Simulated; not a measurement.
# What other settings do to the phonons of Cd2C (model cell, started as antifluorite)

Wanted: the effect of changed and faulty phonon settings on Cd2C (model cell, started as antifluorite).

Calculated with an electronic-structure code; DFT PBEsol, scalar-relativistic, plane waves, PAW.

The structure was built from a prototype and need not be the compound's stable phase.

## 1. The starting structure

It takes space group Fm-3m (No. 225, cubic). The conventional cell has a = 5.777 Å, b = 5.777 Å, c = 5.777 Å, α = 90.00°, β = 90.00°, γ = 90.00°. Nearest to C lie 8 Cd at 2.50 Å. Nearest to Cd lie 4 C at 2.50 Å. Farther neighbours are not listed.

## 2. Modes at Γ

The cell comes from relaxations at this level that are not shown. The zone centre comes first: it holds the modes that light can see, as far as symmetry allows. No field response is asked, since the mesh shows no gap.

Contents of input.yaml:

```yaml
crystal:
  lattice:
    - [0.0, 2.8883649712, 2.8883649712]
    - [2.8883649712, 0.0, 2.8883649712]
    - [2.8883649712, 2.8883649712, 0.0]
  atoms:
    - { symbol: C, position: [0.0, 0.0, 0.0] }
    - { symbol: Cd, position: [0.25, 0.25, 0.25] }
    - { symbol: Cd, position: [0.75, 0.75, 0.75] }
kpoints:
  mp_grid: { grid: [12, 12, 12] }
hamiltonian:
  xc: pbesol
scf:
  occupations: { method: methfessel_paxton, width: 0.2 }
output:
  eigenvalues: true
phonons:
  method: dfpt
```

Started as:

```
dft run input.yaml --threads 4 --pin off --max-ram 7168MiB --backend cpu --events-out ev --progress --plain --runs-dir out
```

Numbers of over 12 decimals in the logs are rounded to 6 here.

Output:

```text
zone centre: on kpoints.mp_grid the ground state, and the responses unless they are solved on pairs of k-points, stand on 163 of the mesh's 1728 k-points, reduced under 8 symmetry operations, with k and −k counted as one. Each operation leaves every solved displacement unchanged or reverses it
Engine: dft, x86_64-unknown-linux-gnu
Pseudopotentials: kind: paw
Pseudopotential: C, paw, valence charge 4, recommended cutoff 420 eV (normal), C.paw
Pseudopotential: Cd, paw, valence charge 20, recommended cutoff 420 eV (normal), Cd.paw
Functional definition: PBEsol
  exchange = pbesol_x
  correlation = pbesol_c
Crystal: 3 atoms, lattice volume = 48.193 Å³
Basis set: ecut = 420 eV, 941 PW (Γ), exchange–correlation on 60×60×60 points (8 copies of the dense FFT grid, shifted against one another)
Bands: 27, of which v1, the nominal top of the filled ones, is band 22 counted from 1 (21 counted from 0)
Symmetry: 48 space group operations
k-points: 163 of 1728 (irreducible under 8 space group operations, time reversal used)
Non-local potential: C, projectors of the file, l = 0: 2, l = 1: 2, l = 2: 1
Non-local potential: Cd, projectors of the file, l = 0: 3, l = 1: 2, l = 2: 2, l = 3: 1
PAW form: soft (Blöchl's): semilocal exchange-correlation on the pseudo side does not see the compensation charge
PAW frozen core: C, regenerated for the run's functional, and the local potential with it (the file was generated under x = pbe(κ = 0.804, μ = 0.219515), c = pbe(β = 0.066725))
PAW frozen core: Cd, regenerated for the run's functional, and the local potential with it (the file was generated under x = pbe(κ = 0.804, μ = 0.219515), c = pbe(β = 0.066725))
PAW one-centre angular grid: C, 110 points (default); XC on 64 Gauss nodes
PAW one-centre angular grid: Cd, 590 points (default); XC on 64 Gauss nodes
Initial density: superposition of atomic densities (neutral atoms: chi_scale 0, normalization atom), corrected by the library's trained network
Initial wavefunctions: pseudopotential atomic-orbital guess
Functional: x = pbesol(κ = 0.804, μ = 0.123457), c = pbesol(β = 0.046)
SCF iter   1: F=—  HF=-16611.512661 eV  |F-HF|=—  |Δ(HF+E_count)|=         —  Δρ=9.39e-3  dr2=5.36e-2  ethr=1.77e-3  ⟨swp⟩=4.2  Hψ=15541  notcnv=0
preconditioner: auto → Kerker (q_TF=auto, 2.687 Å⁻¹)  [metal: Δε(μ)=0.104 eV  Ē_g=12.242 eV  σ=0.200 eV  W_gap=0.40  n_scr=14 (ndim 8)  ℏωp=28.3 eV  f_vac=0.032  D(μ)=0.29/eV (n_scr^D=0)]
SCF iter   2: F=—  HF=-16611.500376 eV  |F-HF|=—  |Δ(HF+E_count)|=   1.23e-2  S|Δr|=    0.00e0  Δρ=3.16e-3  dr2=6.83e-3  ethr=1.22e-4  ⟨swp⟩=1.1  Hψ=5728  notcnv=0
SCF iter   3: F=—  HF=-16611.498770 eV  |F-HF|=—  |Δ(HF+E_count)|=   1.61e-3  S|Δr|=    0.00e0  Δρ=7.28e-4  dr2=2.26e-4  ethr=1.55e-5  ⟨swp⟩=2.1  Hψ=6027  notcnv=0
SCF iter   4: F=—  HF=-16611.498753 eV  |F-HF|=—  |Δ(HF+E_count)|=   1.69e-5  S|Δr|=    0.00e0  Δρ=2.13e-4  dr2=3.85e-5  ethr=5.14e-7  ⟨swp⟩=2.5  Hψ=6358  notcnv=0
SCF iter   5: F=—  HF=-16611.498741 eV  |F-HF|=—  |Δ(HF+E_count)|=   1.17e-5  S|Δr|=    0.00e0  Δρ=9.54e-5  dr2=7.03e-6  ethr=8.76e-8  ⟨swp⟩=2.4  Hψ=5683  notcnv=0
SCF iter   6: F=—  HF=-16611.498759 eV  |F-HF|=—  |Δ(HF+E_count)|=   1.76e-5  S|Δr|=    0.00e0  Δρ=3.33e-5  dr2=7.17e-7  ethr=1.60e-8  ⟨swp⟩=2.6  Hψ=6046  notcnv=0
SCF iter   7: F=—  HF=-16611.498759 eV  |F-HF|=—  |Δ(HF+E_count)|=   4.37e-8  S|Δr|=    0.00e0  Δρ=5.87e-6  dr2=9.83e-9  ethr=1.63e-9  ⟨swp⟩=2.0  Hψ=6222  notcnv=0
SCF iter   8: F=—  HF=-16611.498759 eV  |F-HF|=—  |Δ(HF+E_count)|=   1.20e-8  S|Δr|=    0.00e0  Δρ=1.08e-6  dr2=3.37e-10  ethr=2.23e-11  ⟨swp⟩=2.0  Hψ=6392  notcnv=0
SCF iter   9: F=—  HF=-16611.498759 eV  |F-HF|=—  |Δ(HF+E_count)|=  3.27e-10  S|Δr|=    0.00e0  Δρ=2.09e-7  dr2=1.51e-11  ethr=1.00e-12  ⟨swp⟩=2.0  Hψ=6470  notcnv=0
SCF iter  10: F=-16611.498759 eV  HF=-16611.498759 eV  |F-HF|=0.00e0  |Δ(HF+E_count)|=  3.64e-12  S|Δr|=    0.00e0  Δρ=2.49e-8  dr2=1.92e-13  ethr=1.00e-12  ⟨swp⟩=7.4  Hψ=17116  notcnv=0
SCF 1 converged in 10 iterations: F = -16611.498759 eV  dr2 = 1.92e-13
  greatest PAW one-centre occupation: 1.000 electrons in one spin orbital (limit 2), on the Cd atom at site 2 (counted from 0), in its partial waves of l = 0
DFPT response loops at Γ: preconditioner auto → Kerker (q_TF=auto, 2.687 Å⁻¹) (partly filled bands, converged f_vac=0.031); β = 1.00, the filter's whole step (`scf.mixing.beta` (0.50) is not read by the response loops under this deck's `scf.mixing.preconditioner`; to damp them name `kerker` or `kerker_dos`, under which they read `scf.mixing.beta`, and type it under 1.00, their step now; both keys bind the ground state too); Broyden in place of MSR1
SCF converged after 10 iterations
Stability not checked: this state was not tested for a lower state beside it, because cold or Methfessel-Paxton smearing, or corrected tetrahedra, fill the levels in a way that the test cannot read (fill_not_monotonic; see scf.lower_state_search)
Free energy (F): -16611.498759 eV
Harris-Foulkes:  -16611.498759 eV  (|F-HF|=0.00e0)
Internal energy: -16611.498757 eV  (E = F + TS)
E sigma→0 (E₀):  -16611.498759 eV
Entropy (-TS):   -0.000002 eV (-0.001 meV/atom)
Fermi energy:    14.444580 eV
--- Per-component energies (eV) ---
  E_band       = -757.898559
  E_kinetic    = 1092.098655
  E_local      = -6065.074306  (includes V_loc(G=0)·N_el)
  E_nonlocal   = 99.305116
  E_hartree    = 2849.494780
  E_xc         = -397.978949
  E_vxc        = -500.657051  (∫ρ·V_xc dr)
  E_paw        = -8120.760644  (= ΣΔE_a)
  E_vpaw       = -1082.560551  (= ΣTr[D̂ρ^β])
  E_aug_tail   = 0.000027  (compensation charges beyond the density's cutoff)
  E_ewald      = -6069.288456
  E_core_change = 0.705020  (= ΣΔE_core)
  E_smearing   = -0.000002  (= −TS)
  E_closure    = -0.000000  (closes the sum)
  Σ components = -16611.498759   (vs F -16611.498759, Δ=0.00e0)
--- Band table (eV; the first three rows and the last of 163) ---
  k-point 0: bands = [... 18 lower, 6.7412, 12.6647, 14.6201, 14.6201, 14.6201, 18.3717, 18.3717, 18.3717, ... 1 higher]
  k-point 1: bands = [... 18 lower, 6.6931, 12.4834, 14.5325, 14.5325, 14.5805, 18.0978, 18.5393, 18.5393, ... 1 higher]
  k-point 2: bands = [... 18 lower, 6.5550, 11.8975, 14.3269, 14.3269, 14.4767, 17.8070, 18.9396, 18.9396, ... 1 higher]
  k-point 162: bands = [... 18 lower, 7.1703, 10.3234, 10.3234, 10.7065, 18.0175, 18.4047, 18.6143, 18.6143, ... 1 higher]
--- Phonons (Γ-DFPT): 2 representative perturbations + reference, on 163 of 1728 k-points (Σ response iterations 7) ---
  k mesh reduced under 8 symmetry operations, with k and −k counted as one. Each operation leaves every solved displacement unchanged or reverses it
  ASR residual: 2.282e-5 → 0.000e0 eV/Å²; symmetrization residual: 2.290e-6 eV/Å²
  ASR residual per site (eV/Å²): 2.28e-5 4.47e-6 4.47e-6
  Γ frequencies (cm⁻¹): 0.00 0.00 0.00 143.10 143.10 143.10 170.47 170.47 170.47
  non-analytic LO–TO correction: not included (Born effective charges unavailable; polar crystals: no LO–TO splitting at Γ)
```

Wall time 11 s (4 threads of AMD EPYC 9R14 (Zen 4), shared host); peak memory 0.89 GiB; 38 s of CPU time.

In the SCF lines HF is the Harris–Foulkes energy and dr2 the Hartree energy of the density residual, in eV; the loop may stop once dr2 is under the threshold and the program's other checks hold. Hψ counts applications of the Hamiltonian.

This step gave:

```yaml
volume_per_atom: 16.06 Å³
gap_on_the_k_mesh: 0 eV
sum_rule_residual_before_enforcement: 2.28e-5 eV/Å²
point_group: m-3m
highest_optical_mode_at_the_zone_centre_no_lo_to_term: 170.5 cm⁻¹
lowest_optical_zone_centre_mode: 143.1 cm⁻¹
```

Patterns of degenerate modes are one choice out of their space. Modes at Γ, with each element's share of the kinetic energy:

```
mode  frequency (cm⁻¹)  symmetry  C %  Cd %
   1               0.0  acoustic    5    95
   2               0.0  acoustic    5    95
   3               0.0  acoustic    5    95
   4             143.1       T2g    0   100
   5             143.1       T2g    0   100
   6             143.1       T2g    0   100
   7             170.5       T1u   95     5
   8             170.5       T1u   95     5
   9             170.5       T1u   95     5
```

Displacements in mode 4 (143.1 cm⁻¹), the largest set to 1:
```
C1   0.00  0.00  0.00
Cd2  0.00  0.09 -1.00
Cd3  0.00 -0.09  1.00
```

Displacements in mode 9 (170.5 cm⁻¹), the largest set to 1:
```
C1   1.00  0.00  0.00
Cd2 -0.05  0.00  0.00
Cd3 -0.05  0.00  0.00
```

Before it was imposed, the acoustic sum rule was missed by 2.3e-5 eV/Å². Small misses are needed for a sound result but don't prove that mesh and cutoff are converged. The lowest optical mode is real, 143 cm⁻¹.

## 3. The dispersion

Stability and thermal properties need the whole zone. Linear response on a 4×4×4 q mesh gives force constants as far as a supercell of that size would.

Changes to input.yaml since step 2:

```diff
@@ -19 +19,8 @@
   method: dfpt
+  qmesh: [4, 4, 4]
+  temperatures: { t_max: 1000, t_step: 50 }
+  qpath:
+    path:
+      - [[0.0, 0.0, 0.0], [0.5, 0.0, 0.5], [0.625, 0.25, 0.625]]
+      - [[0.375, 0.375, 0.75], [0.0, 0.0, 0.0], [0.5, 0.5, 0.5], [0.5, 0.25, 0.75], [0.5, 0.0, 0.5]]
+    npoints: 10
```

Output:

```text
Warning: phonons: the dynamical matrix that this run interpolates holds no multipole term above the dipole-dipole one, and a site of this crystal is no centre of inversion, so its interpolated transverse optical and acoustic branches and sound speeds can stay off near Gamma, and the density of states and the thermodynamics with them. What a run solves at a wave vector of phonons.qpoints, Gamma apart, where the deck admits one, is free of this, and under fd what a larger phonons.supercell samples
[...]
Crystal: 3 atoms, lattice volume = 48.193 Å³
Basis set: ecut = 420 eV, 941 PW (Γ), exchange–correlation on 60×60×60 points (8 copies of the dense FFT grid, shifted against one another)
Bands: 27, of which v1, the nominal top of the filled ones, is band 22 counted from 1 (21 counted from 0)
Symmetry: 48 space group operations
k-points: 72 of 1728
[...]
SCF iter   1: F=—  HF=-16611.512662 eV  |F-HF|=—  |Δ(HF+E_count)|=         —  Δρ=9.40e-3  dr2=5.36e-2  ethr=1.77e-3  ⟨swp⟩=4.2  Hψ=6843  notcnv=0
[...]
SCF iter  10: F=-16611.498759 eV  HF=-16611.498759 eV  |F-HF|=7.28e-12  |Δ(HF+E_count)|=  1.46e-11  S|Δr|=    0.00e0  Δρ=2.57e-8  dr2=2.14e-13  ethr=1.00e-12  ⟨swp⟩=7.2  Hψ=7502  notcnv=0
SCF 1 converged in 10 iterations: F = -16611.498759 eV  dr2 = 2.14e-13
[...]
iter 1 solved again at ethr=8.17e-9 eV; its pass at ethr=3.10e-3 eV (dr2=3.60e-6 eV) is discarded
SCF iter   1: F=—  HF=-16611.498759 eV  |F-HF|=—  |Δ(HF+E_count)|=         —  Δρ=1.33e-7  dr2=1.18e-11  ethr=8.17e-9  ⟨swp⟩=3.1  Hψ=12186  notcnv=0
eigensolver tolerance schedule: the retry pair's looser diagonalisation over-reported the residual by 305777.74 of it (diagonalisation noise at 4.15 of the residual, at the tolerance the schedule requests for it); recorded, not acted on — ethr = c·dr2/N_el stays at c = 1.0e-1
[...]
SCF iter   2: F=-16611.498759 eV  HF=-16611.498759 eV  |F-HF|=0.00e0  |Δ(HF+E_count)|=   1.45e-9  S|Δr|=    0.00e0  Δρ=7.58e-8  dr2=3.86e-12  ethr=1.00e-12  ⟨swp⟩=3.6  Hψ=7369  notcnv=0
SCF 2 converged in 2 iterations: F = -16611.498759 eV  dr2 = 3.86e-12
phonons: the bands overlap, so this run is a metal and interpolates without the dipole-dipole term. If the crystal is really an insulator or semiconductor, its LO-TO splitting is missing
NSCF: frozen V_eff on 72 k-points
WARN: eigensolver did not converge in 3 slots of this pass, the one above among them; of largest residual over every band (k=17): 1 band(s) unlocked (lowest unlocked band 26, counted from 0; max residual 4.69e-4 eV among the unlocked bands, 4.69e-4 eV over every band); of lowest unlocked band (k=7): band 26
[...]
DFPT response loops at q = (0, 0, 0) (fractional): preconditioner auto → Kerker (q_TF=auto, 2.687 Å⁻¹) (partly filled bands, converged f_vac=0.031); β = 1.00, the filter's whole step (`scf.mixing.beta` (0.50) is not read by the response loops under this deck's `scf.mixing.preconditioner`; to damp them name `kerker` or `kerker_dos`, under which they read `scf.mixing.beta`, and type it under 1.00, their step now; both keys bind the ground state too); Broyden in place of MSR1
[...]
SCF converged after 10 iterations
[...]
Free energy (F): -16611.498759 eV
[...]
Internal energy: -16611.498757 eV  (E = F + TS)
E sigma→0 (E₀):  -16611.498759 eV
Entropy (-TS):   -0.000002 eV (-0.001 meV/atom)
Fermi energy:    14.444580 eV
[...]
--- Band table (eV; the first three rows and the last of 72) ---
  k-point 0: bands = [... 18 lower, 6.7412, 12.6647, 14.6201, 14.6201, 14.6201, 18.3717, 18.3717, 18.3717, ... 1 higher]
  k-point 1: bands = [... 18 lower, 6.6931, 12.4834, 14.5325, 14.5325, 14.5805, 18.0978, 18.5393, 18.5393, ... 1 higher]
  k-point 2: bands = [... 18 lower, 6.5550, 11.8975, 14.3269, 14.3269, 14.4767, 17.8070, 18.9396, 18.9396, ... 1 higher]
  k-point 71: bands = [... 18 lower, 7.1703, 10.3234, 10.3234, 10.7065, 18.0175, 18.4047, 18.6143, 18.6143, ... 1 higher]
--- Phonons (Γ-DFPT): 2 representative perturbations + reference (Σ response iterations 7) ---
  ASR residual: 2.404e-5 → 0.000e0 eV/Å²; symmetrization residual: 2.297e-6 eV/Å²
  ASR residual per site (eV/Å²): 2.40e-5 4.29e-6 4.29e-6
  Γ frequencies (cm⁻¹): 0.00 0.00 0.00 143.10 143.10 143.10 170.47 170.47 170.47
--- Phonons (arbitrary-q DFPT): 8 irreducible q on the 4×4×4 mesh ---
  q = [0.0000, 0.0000, 0.0000] (star 1, of the zone-centre solve; hermiticity 1.01e-6, symmetrization 2.96e-12): -0.00 -0.00 0.00 143.10 143.10 143.10 170.47 170.47 170.47
  q = [0.0000, 0.0000, 0.2500] (star 8, 2 solved perturbations on 936 of 1728 k-point pairs; hermiticity 4.28e-7, symmetrization 2.80e-12): 56.36 56.36 89.78 131.48 131.48 135.77 223.52 223.52 326.54
[...]
q = [0.0000, 0.2500, 0.2500] (star 6, 4 solved perturbations in 1608 linear systems a pass and spin channel, the states on 510 of 1728 k-point pairs; hermiticity 6.36e-7, symmetrization 5.45e-13): 23.78 23.78 101.31 129.44 140.50 140.50 262.35 262.35 348.65
[...]
sum rule: each row above includes the acoustic sum rule's correction from the zone centre's row sums; it moved no ω² by more than (0.74 cm⁻¹)²
  mesh force constants: q→R imaginary residual 9.04e-18; ASR residual 2.404e-5 → 0.000e0 eV/Å²; symmetrization residual 4.441e-15 eV/Å²
  interpolated dispersion: 62 rows × 9 modes
  density of states and harmonic sums: on the 20×20×20 q-mesh, interpolated from the force constants of a 4×4×4 supercell (no non-analytic term)
  largest difference from the sums on the solved wave vectors: F 1.08e-2 eV, S 1.37e-5 and C_V 2.91e-6 eV/K
  zero-point energy: 0.093700 eV/cell   skipped modes (ω ≤ 0): 46, of them read as no rigid motion or as one in doubt: 43 (1.534e-1 modes/cell left out, lowest -35.61 cm⁻¹)   left out of the sums: 1.71e-2 of the cell's modes: C_V's classical limit lies that fraction below 3 k_B per atom; for a crystal, a wire or a layer, F and S can be off by more, and a phonons.interpolated_qmesh denser along its periods is the remedy for the sampling
```

Run time: 5.7 min. Hardware: 4 threads; peak memory 4.3 GiB; 22 min of CPU time.

This step gave:

```
sum-rule residual before enforcement                    : 2.40e-5 eV/Å²
lowest frequency on the path                            : -35.61 cm⁻¹
highest frequency on the path or at a solved wavevector : 378.4 cm⁻¹
lowest mode on the q mesh (acoustic modes at Γ apart)   : -35.61 cm⁻¹
```

Frequencies (cm⁻¹) solved at each irreducible wavevector; negative means imaginary. Frequencies by wavevector, by row:

```
q in reciprocal lattice units  star  mode 1  mode 2  mode 3  mode 4  mode 5  mode 6  mode 7  mode 8  mode 9
                        0 0 0     1       0       0       0   143.1   143.1   143.1   170.5   170.5   170.5
                     0 0 0.25     8    56.4    56.4    89.8   131.5   131.5   135.8   223.5   223.5   326.5
                     0 0 -0.5     4    89.6    89.6   109.5   110.4   110.4   143.2   243.4   243.4   346.4
                  0 0.25 0.25     6    23.8    23.8   101.3   129.4   140.5   140.5   262.4   262.4   348.6
                  0 0.25 -0.5    24    51.5    58.7    63.8   128.8     138   161.4   282.9   326.1   360.3
                 0 0.25 -0.25    12      20   101.5   101.6   102.7   128.4   151.7   267.9   326.3   349.4
                  0 -0.5 -0.5     3   -35.6    29.3    29.3   135.1   135.1   185.7     293     293   374.7
              0.25 -0.5 -0.25     6   -27.4    19.2   103.8   103.8   151.7   169.5   323.7   351.5   351.5
```

Symmetry leaves 8 wavevectors to solve. The lowest mode among them, the acoustic zeros apart, lies at q = (0, -0.5, -0.5) and is imaginary, 35.6i cm⁻¹, so the energy falls along it.

## 4. Test: finite displacements in the unit cell alone

The change under test: finite displacements in the unit cell alone. Against the base run the input also has a cap on SCF iterations.

input.yaml, the sections that differ from step 3:

```yaml
scf:
  occupations: { method: methfessel_paxton, width: 0.2 }
  max_iter: 90
phonons:
  method: fd
# crystal, kpoints, hamiltonian, output: as in step 3
```

Output:

```text
Error: invalid value for `phonons.supercell`: required by the finite-displacement method on a deck with neither qmesh nor qpoints — the diagonal repeat sets the real-space truncation of the force constants; set supercell: [n1, n2, n3], or qmesh: [n1, n2, n3] to solve the wavevectors of that mesh each in its own smallest supercell, or method: dfpt for the supercell-free response
```

The job ended after 0.03 s (4 threads; peak memory 0.042 GiB).

The program refused the input before any cycle.

The program's message: “Error: invalid value for `phonons.supercell`: required by the finite-displacement method on a deck with neither qmesh nor qpoints — the diagonal repeat sets the real-space truncation of the force cons …”

The fault put into the input: finite displacements without a supercell.

[end of part 1 of 2]

[Logs are printed without paths, hosts, clocks, repeated set-up lines and the standing remarks that a program may print on its own settings, such as how far it seeks lower states.]

[Hosts, paths, dates, database ids (printed as entryN), source tags and the programs' standing remarks are cut or masked in the printed files.]
